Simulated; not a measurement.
# Simulated STM of Cr2NF2 MXene, 2 layers, AA, part 2 of 3

What would an STM show on Cr2NF2 MXene, 2 layers, AA at several biases?

Plane-wave DFT, LDA, built-in PAW (the session's first sound run).

So far. Step 2 (Relaxation): The lattice constant a goes from 2.764 to 2.969 Å.

In doubt: warnings of the run leave room for a lower electronic state (steps 4, 5), so energies may not be the lowest and differences between runs may mislead.

### 3. Band densities for the images (continued)

Band density in the ca plane at fractional y = 0.333, with atoms of Cr and F within 0.2 Å of it.

Ten steps, logarithmic in the rise over the least value, from '0' (0.0 Å⁻³) to '9' (2.0 Å⁻³), each cell a mean:
```
00000000000000000002464211210100000013564211
00000000000000000025787521002431000136886421
00000000000000000036898631003531000147998521
00000000000000000024787421002320000135886421
00000000000000000002454212210000000012553212
00000000000000000000121123421000000000221123
00000000000000000000000124431000000000000124
00000000000000000000121123320000000001222123
```
Columns run along c (16.0 Å, from fractional 0.08 to 0.66 of the cell), rows up along a (3.0 Å). Atoms in or near the plane, at fractional coordinates: Cr at (0.35, 0.67), F at (0.46, 0.67), Cr at (0.58, 0.67).

By hand: a state at energy E under a flat barrier decays with κ = 0.512 √(barrier in eV) Å⁻¹. For the window at +1 V the mean barrier is 5.51 − (+0.50) = 5.01 eV, so κ = 1.15 Å⁻¹ for states at the zone centre; the fit gives 1.28 Å⁻¹. It is larger, as for states with momentum along the surface, which decay faster.

Over the biases and setpoints the corrugation runs from 0.012 to 0.13 Å.

### 4. Another functional: hamiltonian.xc = "rpbe"

This step: plane-wave DFT, RPBE, built-in PAW; Tersoff-Hamann images, but for the change named below.

The geometry is kept and the functional is RPBE; other changes against the main runs: but for the change named below files.

input.yaml

```yaml
crystal:
  lattice:
    - [2.9687018067, 0.0, 0.0]
    - [-1.4843509034, 2.5709711809, 0.0]
    - [0.0, 0.0, 27.5853217169]
  atoms:
    - { symbol: F, position: [0.3333333333, 0.6666666667, 0.3081348874], spin: 0.05 }
    - { symbol: Cr, position: [0.6666666667, 0.3333333333, 0.3520682192], spin: 1.21 }
    - { symbol: "N", position: [0.0, 0.0, 0.3840400719], spin: -0.06 }
    - { symbol: Cr, position: [0.3333333333, 0.6666666667, 0.4160271102], spin: 1.21 }
    - { symbol: F, position: [0.6666666667, 0.3333333333, 0.4598695672], spin: 0.05 }
    - { symbol: F, position: [0.3333333333, 0.6666666667, 0.5401304378], spin: -0.05 }
    - { symbol: Cr, position: [0.6666666667, 0.3333333333, 0.5839728938], spin: -1.21 }
    - { symbol: "N", position: [0.0, 0.0, 0.6159599278], spin: 0.06 }
    - { symbol: Cr, position: [0.3333333333, 0.6666666667, 0.6479317789], spin: -1.21 }
    - { symbol: F, position: [0.6666666667, 0.3333333333, 0.6918651126], spin: -0.05 }
magnetization:
  spin_polarized: true
kpoints:
  mp_grid: { grid: [24, 24, 1] }
hamiltonian:
  xc: rpbe
scf:
  occupations: { method: fermi_dirac, width: 0.05 }
  convergence: { dr2_threshold: 1.0e-09 }
  n_extra_bands: 18
efield:
  axis: 3
  dipole_correction: true
  ramp_position: 0.97
  ramp_width: 0.06
output:
  band_densities: [{ e_range: [-1.5, 0] }, { e_range: [0, 1.5] }]
  write_potential: true
  write_density: true
  volumetric_format: npy
basis:
  ecutwfc: "600 eV"
```

Started as:

```bash
> dft run input.yaml --threads 4 --pin off --max-ram 6144MiB --backend cpu --events-out ev --progress --plain --runs-dir out
```

It took 20 min on 4 threads of Arm Neoverse N1, shared host; peak memory 5.3 GiB.

This step gave:

```yaml
energy_at_zero_smearing: -17543.2830 eV
work_function_upper_face: 5.285 eV
dipole_along_the_normal: -3.31e-6 e·Å
decay_constant_at_minus_1p5_v: 1.383 Å⁻¹
decay_constant_at_plus_1p5_v: 1.200 Å⁻¹
```

Tip height over the top atom over a1 and a2. Constant current at the density 3.160e-06 e/Å^3, sample bias -1.5 V.

Ten even steps from '_' (2.90 Å) to '@' (3.10 Å):
```
::::::--------====================--------::::::
::::::----------------------------------::::::::
------::::::::::::::::::::::::::::::::----------
------::::::::::..........::::::::::------------
------::::::................::::::------========
==----::::....__________....::::----============
====--::::..____________..::::--====++++++++++++
====--::....__________....::--====++++******++++
++==--::....________....::--==++++****####****++
++==--::....______....::--==++****##########****
++==--::....____....::--==++**####%%%%%%%%####**
++==--::..........::--==++**##%%%%%%%%%%%%%%##**
++==--::::....::::--==++**##%%%%@@@@@@@@%%%%##**
++==--::::::::::--==++**##%%%%@@@@@@@@@@%%%%##**
++==--::::::::--==++**##%%%%@@@@@@@@@@@@%%%%##**
====--::::::--====++**##%%@@@@@@@@@@@@@@%%##**++
==----::::----==++**##%%%%@@@@@@@@@@@@%%%%##**++
==----::----==++++**##%%%%@@@@@@@@@@%%%%##**++++
------------==++**####%%%%@@@@@@@@%%%%####**++==
----::----====++**####%%%%%%%%%%%%%%####**++====
--::::----====++****####%%%%%%%%####****++====--
::::::----====++++****##########****++++====----
::::::----====++++++************++++++====----::
::::::------======++++++++++++++======------::::
```
Columns: a1 from 0 to 0.958; rows upwards: a2 from 0 to 0.958.

Tip height over the top atom over a1 and a2. Constant current at the density 2.271e-06 e/Å^3, sample bias -1.5 V, tip polarisation 0.4 along the up spin.

Ten even steps from '_' (2.89 Å) to '@' (3.11 Å):
```
::::::::------====================------::::::::
::::::::------------------------------::::::::::
::::::::::::::::::::::::::::::::::::::::::::::::
------::::::::::..........::::::::::------------
------::::....................::::--------------
==----::::....__________....::::----============
====--::::..____________..::::--====++++++++++++
====--::....__________....::--====++++******++++
++==--::....________....::--==++++************++
++==--::....______....::--==++****##########****
++==--::....____....::--==++**####%%%%%%%%####**
++==--::..........::--==++**##%%%%%%%%%%%%%%##**
++==--::::....::::--==++**##%%%%@@@@@@@@%%%%##**
++==--::::..::::--==++**##%%%%@@@@@@@@@@%%%%##**
++==--::::::::--==++**##%%%%@@@@@@@@@@@@%%%%##**
====--::::::--====++**##%%@@@@@@@@@@@@@@%%##**++
==----::::----==++**##%%%%@@@@@@@@@@@@%%%%##**++
==----::----==++++**##%%%%@@@@@@@@@@%%%%##**++++
----::::----==++****##%%%%@@@@@@@@%%%%##****++==
--::::::----==++****##%%%%%%%%%%%%%%##****++==--
::::::::----==++****####%%%%%%%%####****++==----
::::::::----==++++****##########****++++==----::
::::::::----==++++++************++++++==----::::
::::::::----======++++++++++++++======----::::::
```
Columns: a1 from 0 to 0.958; rows upwards: a2 from 0 to 0.958.

Tip height over the top atom over a1 and a2. Constant current at the density 1.770e-05 e/Å^3, sample bias +1.5 V.

Ten even steps from '0' (2.956 Å) to '9' (3.053 Å):
```
000112334445544433211000
001112233444443322111000
111122233333333222111100
111222222333222222111111
222222222222222222222222
332222222222222223333333
333322222222223333444444
443322222222233444555554
544332222223344555666655
544332222233445666777666
554332222334556777887776
554322222345567788888776
544322223445678899998876
543322233456788999998876
543222234567789999998776
432222234567899999998765
332222334567899999987654
321112345678899999887654
211112345678899998876543
111112345677888887765432
100112345667788776654321
000012345567777765543210
000012344566666654432100
000112334555555543321100
```
Columns: a1 from 0 to 0.958; rows upwards: a2 from 0 to 0.958.

Tip height over the top atom over a1 and a2. Constant current at the density 1.763e-05 e/Å^3, sample bias +1.5 V, tip polarisation 0.4 along the up spin.

Ten even steps from '_' (2.962 Å) to '@' (3.056 Å):
```
________..::::------========------::::..________
______......::::::----------::::::......________
____........::::::::::::::::::::........________
................................................
::::................................::::::::::::
::::::::..........__..........::::::::::------::
----::::......________......::::--------====----
==--::::......______......::::--========++======
==----::....________....::----==++++++****++++++
====--::......__......::--====++******##******++
++==--::............::--==++++**############**++
++==--::..........::--==++**####%%%%%%%%%%####**
++==--::........::--==++**####%%%%@@@@%%%%####**
==--::::......::::--==++####%%@@@@@@@@@@%%####++
==--::::....::::--==++**##%%@@@@@@@@@@@@%%##**++
==--::......::--==++**##%%%%@@@@@@@@@@%%%%##**++
--::........::--==++**##%%@@@@@@@@@@@@%%##**++==
::::......::::--==++**##%%@@@@@@@@@@%%##**++==--
::........::::--==**####%%%%@@@@%%%%####**==--::
..______..::--==++****##%%%%%%%%%%##****++==--::
________..::--====++**############**++====--::..
________..::----==++****######****++==----::..__
________..::::--==++++++****++++++==--::::..____
________..::::--======++++++======--::::..______
```
Columns: a1 from 0 to 0.958; rows upwards: a2 from 0 to 0.958.

Site moment by atom:

```tsv
atom	site moment (μB)
F1	0.04
Cr2	1.27
N3	-0.08
Cr4	1.27
F5	0.04
F6	-0.04
Cr7	-1.27
N8	0.08
Cr9	-1.27
F10	-0.04
```

The work function comes to 5.28 eV, -0.22 eV from the first level.

### 5. Another functional: hamiltonian.xc = "r2scan"

This step: plane-wave DFT, r2SCAN, built-in PAW; Tersoff-Hamann images, but for the change named below.

The geometry is kept and the functional is r2SCAN; other changes against the main runs: but for the change named below files.

input.yaml, as its differences from that of step 4:

```diff
@@ -21,3 +21,3 @@
 hamiltonian:
-  xc: rpbe
+  xc: r2scan
 scf:
```

Run time: 10 min. Hardware: 4 threads; peak memory 3.3 GiB; 41 min of CPU time.

This step gave:

```yaml
energy_at_zero_smearing: -17542.9874 eV
work_function_upper_face: 5.479 eV
dipole_along_the_normal: -1.50e-5 e·Å
decay_constant_at_minus_1p5_v: 1.434 Å⁻¹
decay_constant_at_plus_1p5_v: 1.236 Å⁻¹
```

Tip height over the top atom over a1 and a2. Constant current at the density 1.237e-06 e/Å^3, sample bias -1.5 V.

Ten even steps from '0' (2.92 Å) to '9' (3.09 Å):
```
222233334444444433332222
222223333333333333222222
322222222222222222222333
332222211111112222233333
333221111001111223333333
433221100000112233444444
433211000000112334455554
443211000001123445556555
543210000001234556666665
543210000012345667777766
543211001123456778888776
543211111234567788888776
543211112345678899998876
543221223456788999998876
543222234567789999998776
433222334567899999998765
433223345678899999988765
432223445678899999887654
332233455678899998876554
322233456678888888766543
322333455677788777655433
222333455667777766554333
222333445566666655443332
222333444555555544433322
```
Columns: a1 from 0 to 0.958; rows upwards: a2 from 0 to 0.958.

Tip height over the top atom over a1 and a2. Constant current at the density 1.157e-06 e/Å^3, sample bias -1.5 V, tip polarisation 0.4 along the up spin.

Values in Å, 12 rows by 16 columns, each cell a mean:
```
2.96 2.96 2.96 2.97 2.97 2.98 2.98 2.98 2.98 2.98 2.97 2.97 2.96 2.96 2.96 2.96
2.97 2.96 2.96 2.95 2.95 2.95 2.94 2.94 2.95 2.95 2.95 2.96 2.96 2.96 2.97 2.97
2.98 2.97 2.95 2.94 2.93 2.92 2.92 2.92 2.93 2.94 2.95 2.97 2.98 2.99 2.99 2.99
2.99 2.97 2.95 2.93 2.91 2.90 2.91 2.92 2.94 2.96 2.98 3.00 3.01 3.02 3.01 3.01
3.00 2.98 2.95 2.93 2.91 2.91 2.92 2.94 2.97 2.99 3.02 3.03 3.05 3.05 3.04 3.03
3.01 2.98 2.95 2.93 2.92 2.93 2.95 2.98 3.01 3.03 3.06 3.07 3.07 3.07 3.05 3.04
3.00 2.98 2.95 2.94 2.94 2.96 2.99 3.01 3.05 3.07 3.08 3.09 3.09 3.08 3.06 3.04
2.99 2.97 2.95 2.95 2.96 2.99 3.02 3.04 3.07 3.09 3.10 3.10 3.09 3.08 3.05 3.03
2.98 2.97 2.96 2.96 2.98 3.01 3.04 3.06 3.08 3.09 3.10 3.09 3.08 3.06 3.04 3.01
2.97 2.96 2.96 2.97 3.00 3.02 3.04 3.06 3.08 3.08 3.08 3.07 3.06 3.04 3.01 2.99
2.96 2.96 2.97 2.98 3.00 3.02 3.04 3.05 3.06 3.06 3.05 3.04 3.02 3.01 2.98 2.97
2.95 2.96 2.97 2.98 2.99 3.00 3.01 3.02 3.02 3.02 3.01 3.00 2.99 2.98 2.96 2.96
```
Columns: a1 from 0 to 0.958; rows upwards: a2 from 0 to 0.958.

Tip height over the top atom over a1 and a2. Constant current at the density 9.072e-06 e/Å^3, sample bias +1.5 V.

Values in Å, 12 rows by 16 columns, each cell a mean:
```
2.963 2.966 2.973 2.979 2.987 2.993 2.999 3.001 3.000 2.997 2.991 2.985 2.977 2.971 2.965 2.963
2.972 2.974 2.977 2.981 2.985 2.987 2.989 2.990 2.988 2.986 2.982 2.979 2.975 2.973 2.971 2.971
2.984 2.983 2.983 2.983 2.982 2.982 2.983 2.983 2.983 2.983 2.983 2.983 2.984 2.984 2.984 2.984
2.996 2.992 2.987 2.984 2.981 2.980 2.980 2.982 2.985 2.989 2.994 2.997 3.000 3.002 3.001 2.999
3.005 2.998 2.990 2.985 2.981 2.980 2.984 2.988 2.996 3.003 3.011 3.015 3.019 3.019 3.017 3.013
3.009 3.000 2.990 2.984 2.982 2.984 2.991 2.999 3.010 3.019 3.028 3.033 3.035 3.033 3.027 3.020
3.007 2.997 2.987 2.983 2.984 2.989 3.001 3.011 3.024 3.034 3.042 3.045 3.045 3.040 3.031 3.020
3.000 2.989 2.982 2.981 2.986 2.996 3.010 3.022 3.035 3.044 3.049 3.050 3.046 3.039 3.026 3.014
2.988 2.980 2.977 2.980 2.989 3.001 3.016 3.028 3.040 3.046 3.049 3.047 3.039 3.029 3.014 3.002
2.976 2.971 2.972 2.979 2.991 3.003 3.018 3.028 3.038 3.041 3.040 3.035 3.025 3.014 2.998 2.987
2.966 2.965 2.970 2.978 2.991 3.003 3.015 3.023 3.028 3.029 3.026 3.018 3.007 2.996 2.981 2.973
2.962 2.963 2.970 2.978 2.990 2.999 3.009 3.013 3.015 3.014 3.008 3.000 2.989 2.979 2.970 2.964
```
Columns: a1 from 0 to 0.958; rows upwards: a2 from 0 to 0.958.

Tip height over the top atom over a1 and a2. Constant current at the density 8.395e-06 e/Å^3, sample bias +1.5 V, tip polarisation 0.4 along the up spin.

Ten even steps from '0' (2.960 Å) to '9' (3.056 Å):
```
000112233444444332211000
000112223333333222110000
011111222233222211111000
111111222222222111111111
222111111111111112222222
222221111111112222223332
332221111111122233333333
433221111111223344445444
443221111112234455555555
543321111123345566666665
543321111233456677777766
543221112234566788888766
543221122345677889988776
543221223456678999998766
432211223456789999998765
432111234567889999988765
322112234567899999987654
221112234567899999876543
211112234567889988765432
110112335567888887655332
000012334567777776543321
000012334566676665433210
000012234556666554322100
000012234455555443221000
```
Columns: a1 from 0 to 0.958; rows upwards: a2 from 0 to 0.958.

(Part 2 of 3 ends here.)

[Logs are printed without paths, hosts, clocks, repeated set-up lines and the standing remarks that a program may print on its own settings, such as how far it seeks lower states.]

[Hosts, paths, dates, database ids (printed as entryN), source tags and the programs' standing remarks are cut or masked in the printed files.]
